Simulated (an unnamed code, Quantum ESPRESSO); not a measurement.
## AlAs (001), zinc blende: a film clamped to its substrate

A thin film takes the in-plane lattice of its substrate and is free along the normal. How do the free axis and the stress follow the misfit? The strained cell has c along the film normal; unstrained it is a = 4.0125 Å, b = 4.0125 Å, c = 5.6745 Å, α = 90.00°, β = 90.00°, γ = 90.00°, with 4 atoms.

Calculated with the unnamed code, PBEsol, PAW files of the set soft_1, cutoff 600 eV, Fermi–Dirac smearing 0.02 eV, k-mesh 7×7×5, no spin polarisation, no spin-orbit coupling.

Relaxed positions at 0 %:

```csv
atom,x,y,z
As,0.5000,0.0000,0.7500
As,0.0000,0.5000,0.2500
Al,0.0000,0.0000,0.0000
Al,0.5000,0.5000,0.5000
```

```csv
ε∥ (%),a (Å),c (Å),ε⊥ (%),"σ (GPa, tension positive)"
−3,3.8921,5.8384,2.888,−3.61
−2,3.9322,5.7843,1.936,−2.34
−1,3.9723,5.7292,0.964,−1.15
0,4.0125,5.6728,−0.029,−0.04
1,4.0526,5.6148,−1.051,1.01
3,4.1328,5.4940,−3.180,2.89
```

**Question.** A film of this kind shows the reflection with d = c/4 at 2θ = 67.372° (Cu Kα1, λ = 1.5406 Å). What are its in-plane strain and stress?

Least squares with y = y0 + y1 ε + y2 ε² (ε in %) gives ε⊥ = −0.031 + (−1.0106) ε + (−0.0129) ε² and σ = −0.04 + (1.083) ε + (−0.036) ε² GPa. The linear terms put the ratio of free to applied strain at −1.011 and the biaxial modulus at 108 GPa.

Bragg's law gives c = 4λ/(2 sin θ) = 5.5553 Å, so ε⊥ = −2.100 %. Solving the quadratic for the root near zero gives ε∥ = 2.00 % and σ = 1.98 GPa. The run was made at +2 % and its stress is 1.98 GPa.

For a cubic crystal strained in (001), ε⊥/ε∥ = −R with R = 2C12/C11, the modulus is C11 + C12 − 2C12²/C11 = C11(1 + R/2 − R²/2), so C11 = 109 GPa and C12 = 55 GPa.

The negative ε² term means that the crystal stiffens in compression and softens in tension.

The same fit over all rows at other levels or in other programs gives the strain ratio = −1.008 with PBEsol (Quantum ESPRESSO, GBRV), −1.006 with PBEsol (Quantum ESPRESSO, PseudoDojo) and −1.014 with LDA (Quantum ESPRESSO, GBRV).

Wall times in the study that this comes from, which may hold more runs than are used here (AlAs), on shared hosts:

| program | run | level | atoms | k-mesh | cutoff | hardware | runs | wall time |
| --- | --- | --- | --- | --- | --- | --- | --- | --- |
| unnamed code | cell relaxation | PBEsol | 2 | 9×9×9 | 600 eV | 8 threads of Arm Neoverse V1 | 1 | 2.7 s |
| unnamed code | cell relaxation and bands | PBEsol | 4 | 7×7×5 | 600 eV | 8 threads of Arm Neoverse V1 | 7 | 7.3 to 8.7 s each |

[Logs are printed without paths, hosts, clocks, repeated set-up lines and the standing remarks that a program may print on its own settings, such as how far it seeks lower states.]

[This study's Quantum ESPRESSO runs used version 7.5.]
